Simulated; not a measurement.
# Band gap of BAs (honeycomb monolayer) from density functionals to GW, part 2 of 2

Wanted: a ladder of band gaps for BAs (honeycomb monolayer), cheapest first.

Density functionals, hybrids and G0W0, plane waves, PAW. Known limits of the many-body steps: not at the basis limit; coarse mesh for a sheet; no spin-orbit coupling.

So far. Step 4 (HSE06 on the 6×6×1 mesh): The gap stands +0.43 eV against PBE. Step 5 (PBE0 on the 6×6×1 mesh): The gap stands +1.02 eV against PBE.

In doubt: masses and optical values from hybrid runs of this build are listed as unsure (step 7), which bears on the screening that GW takes from such a start.

### 6. G0W0@PBE, 9×9×1 mesh, 602 empty bands, screening to 110 eV

G0W0 replaces the xc potential by the self-energy, built once from these orbitals. Only a window of levels is corrected, while the sums run over the empty bands that the input names.

This step: G0W0 on PBE, plane waves, PAW.

File input.yaml:

```yaml
crystal:
  lattice:
    - [3.3844929256, 0.0, 0.0]
    - [-1.6922464628, 2.9310568525, 0.0]
    - [0.0, 0.0, 23.2]
  atoms:
    - { symbol: B, position: [0.3333333333, 0.6666666667, 0.4998895178] }
    - { symbol: As, position: [0.6666666667, 0.3333333333, 0.5001104822] }
  periodic: [true, true, false]
kpoints:
  mp_grid: { grid: [9, 9, 1] }
hamiltonian:
  xc: pbe
scf:
  occupations: { method: fixed }
  convergence: { dr2_threshold: 1.0e-10 }
gw:
  n_empty_bands: 602
  ecut_chi: 110.0
  qp_bands: [v2, c2]
  qp_kpoints: band_edges
  screening: { model: contour_deformation }
```

On the command line:

```sh
$ dft run input.yaml --threads 3 --pin off --max-ram 92160MiB --backend cuda --events-out ev --progress --plain --runs-dir out --devices 1 --max-vram 13GiB  # rebuilt from the run's record
```

Numbers of over 12 decimals in the logs are rounded to 6 here.

Log:

```text
GPUs: using 1 of 1 available (devices: 1).
[...]
GPU FFT provider: cuFFT
GPU libraries: cuBLAS 13.8.2, cuFFT 12.4.0, cuSOLVER 12.3.4
Crystal: 2 atoms, lattice volume = 230.147 Å³
Basis set: ecut = 420 eV, 4517 PW (Γ)
Bands: 13, of which v1, the nominal top of the filled ones, is band 9 counted from 1 (8 counted from 0)
Symmetry: 6 space group operations
[...]
k-points: 12 of 81 (time reversal used)
[...]
10    11      0.5702    -8.0295    -5.3867   -13.7981  0.6156     1.0144     0.9522  root
    11     8    -10.8890   -17.0813     3.5656   -13.0831  0.5450   -11.3768   -11.3216  root ?
    11     9     -4.9078   -13.4672     0.3209   -12.7283  0.6369    -5.3637    -5.3258  root
    11    10     -4.1524    -7.9116    -3.0034   -11.0684  0.6292    -3.9956    -3.9990  root
    11    11      1.5113    -3.2744    -3.8068    -7.1550  0.6800     1.5856     1.5851  root
[key lines of the parts left out:]
SCF converged after 9 iterations
Free energy (F): -5011.342156 eV
Fermi energy:    -4.907758 eV
```

Run time: 55 s. Hardware: 1 × NVIDIA H100 80GB HBM3 (shared by 6 runs) with 3 threads of AMD EPYC 7R13 (Zen 3), shared host; peak memory 2.6 GiB; 98 s of CPU time.

Numbers from this step:

```
bands summed                                 : 611
plane waves in the screening matrix          : 573
G0W0 gap on the mesh                         : 1.327 eV
k of the valence top                         : 0.3333, 0.3333, 0
k of the conduction bottom                   : 0.3333, 0.3333, 0
starting gap on the mesh                     : 0.7554 eV
least direct G0W0 gap on the computed points : 1.327 eV
```

The gap on the mesh goes from 0.76 eV to 1.33 eV, a correction of +0.57 eV. Between the two edge states, bare exchange in place of the xc potential would open the gap by 3.90 eV, and correlation takes back 3.32 eV.

### 7. G0W0@HSE06, 9×9×1 mesh, 280 empty bands, screening to 66 eV

The same correction from a different start measures what one shot leaves open. Bands and cutoff are not those of the step before, so part of the change comes from them.

This step: G0W0 on HSE06, plane waves, PAW.

Edit input.yaml of step 6 so:

```diff
@@ -12,9 +12,8 @@
 hamiltonian:
-  xc: pbe
+  xc: hse06
 scf:
   occupations: { method: fixed }
-  convergence: { dr2_threshold: 1.0e-10 }
 gw:
-  n_empty_bands: 602
-  ecut_chi: 110.0
+  n_empty_bands: 280
+  ecut_chi: 66.0
   qp_bands: [v2, c2]
```

Log:

```text
GPUs: using 1 of 1 available (devices: 1).
[...]
GPU FFT provider: cuFFT
GPU libraries: cuBLAS 13.8.2, cuFFT 12.4.0, cuSOLVER 12.3.4
Crystal: 2 atoms, lattice volume = 230.147 Å³
Basis set: ecut = 420 eV, 4517 PW (Γ)
Bands: 13, of which v1, the nominal top of the filled ones, is band 9 counted from 1 (8 counted from 0)
Symmetry: 6 space group operations
[...]
k-points: 12 of 81 (time reversal used)
[...]
1    10     -0.9184    -1.5870    -2.1337    -3.7421  0.7808    -0.8970    -0.8970  root
     1    11     -0.4823    -8.7926    -4.1187   -13.4060  0.6924     0.0384     0.0124  root
[...]
11     8    -11.9349   -17.1109     3.1285   -14.0433  0.6303   -11.8743   -11.8739  root
    11     9     -5.2135   -13.5027     0.4011   -12.8751  0.7096    -5.4437    -5.4400  root
    11    10     -4.0509    -7.5812    -2.7754   -10.6536  0.7025    -3.7473    -3.7540  root
    11    11      1.7760    -3.1509    -3.4542    -6.6757  0.7393     1.8472     1.8467  root
[key lines of the parts left out:]
Free energy (F): -5012.603765 eV
Fermi energy:    -5.213525 eV
```

It took 78 s on 1 × NVIDIA H100 80GB HBM3 (shared by 6 runs) with 3 threads; peak memory 2.1 GiB; 1.8 min of CPU time.

Numbers from this step:

```yaml
bands_summed: 289
plane_waves_in_the_screening_matrix: 271
g0w0_gap_on_the_mesh: 1.686 eV
k_of_the_valence_top: 0.3333, 0.3333, 0
k_of_the_conduction_bottom: 0.3333, 0.3333, 0
starting_gap_on_the_mesh: 1.163 eV
least_direct_g0w0_gap_on_the_computed_points: 1.686 eV
```

Against the run with 9×9×1 mesh, 602 empty bands, screening to 110 eV on PBE, the gap moves by +0.36 eV, while the start moved by +0.41 eV.

### 8. The ladder

Times are wall times on 1 × NVIDIA H100 80GB HBM3 (shared by 6 runs) with 3 threads of AMD EPYC 7R13 (Zen 3), shared host, good to a factor of about two. G0W0 rows are gaps on the mesh, lowered by the amount that the mesh misses the start's edges, a rough step that assumes the same correction there, and left as they are where G0W0 moved an edge. Each GW time includes its own self-consistent start, and the row with a band path holds that path's cost.

| level | mesh | empty bands, cutoff | gap (eV) | least direct gap (eV) | time |
| --- | --- | --- | --- | --- | --- |
| PBE | 6×6×1 | - | 0.74 | 0.74 | 7.4 s |
| PBE+SOC | 9×9×1 | - | 0.75 | 0.75 | 9.2 s |
| HSE06 | 6×6×1 | - | 1.17 | 1.17 | 18 s |
| PBE0 | 6×6×1 | - | 1.76 | 1.76 | 11 s |
| G0W0@PBE | 9×9×1 | 602, 110 eV | 1.33 | - | 55 s |
| G0W0@HSE06 | 9×9×1 | 280, 66 eV | 1.69 | - | 78 s |

### 9. Results

* PBE: 0.74 eV
* PBE+SOC: 0.75 eV
* HSE06: 1.17 eV
* PBE0: 1.76 eV
* G0W0@PBE: 1.33 eV (611 bands)
* G0W0@HSE06: 1.69 eV (289 bands)
* how G0W0 is read: gap on the mesh, lowered by the amount that the mesh misses the start's edges, a rough step that assumes the same correction there
* known limits: not at the basis limit; coarse mesh for a sheet; no spin-orbit coupling

In words: The lowest rung within 0.25 eV of G0W0@PBE is HSE06 (1.17 eV), though that yardstick moves with the start of G0W0. Of the functionals, HSE06 lies nearest G0W0@PBE (−0.15 eV), at 0.32 times its time. The G0W0 values span 0.36 eV over their starting points, which themselves span 0.41 eV; the highest and lowest are at different counts of bands, so the spread is not like for like. PBE0 lies 0.59 eV above HSE06, from the long-range exchange that HSE06 screens away. Spin-orbit coupling changes the gap by about a hundredth of an eV at most, on unlike meshes. The G0W0 rows differ in bands and cutoff, so their differences hold a basis part of either sign. Bands and cutoff are finite, so the gap is not at the basis limit. The miss can reach some tenths of an eV and take either sign; the mesh is an error of its own. The mesh in the plane is coarse for a sheet; gap and any exciton binding can still move on denser ones.

[Paths, hosts, dates, memory and timing lines, banners, echoed tables and standing remarks are left out of the program output.]

[Logs are printed without paths, hosts, clocks, repeated set-up lines and the standing remarks that a program may print on its own settings, such as how far it seeks lower states.]

[Runs of the session that timed out or met a known fault of the program may be left out.]

[Cells called generated may have been cut or substituted from an entry of the Crystallography Open Database or the Materials Project.]

[Hosts, paths, dates, database ids (printed as entryN), source tags and the programs' standing remarks are cut or masked in the printed files.]
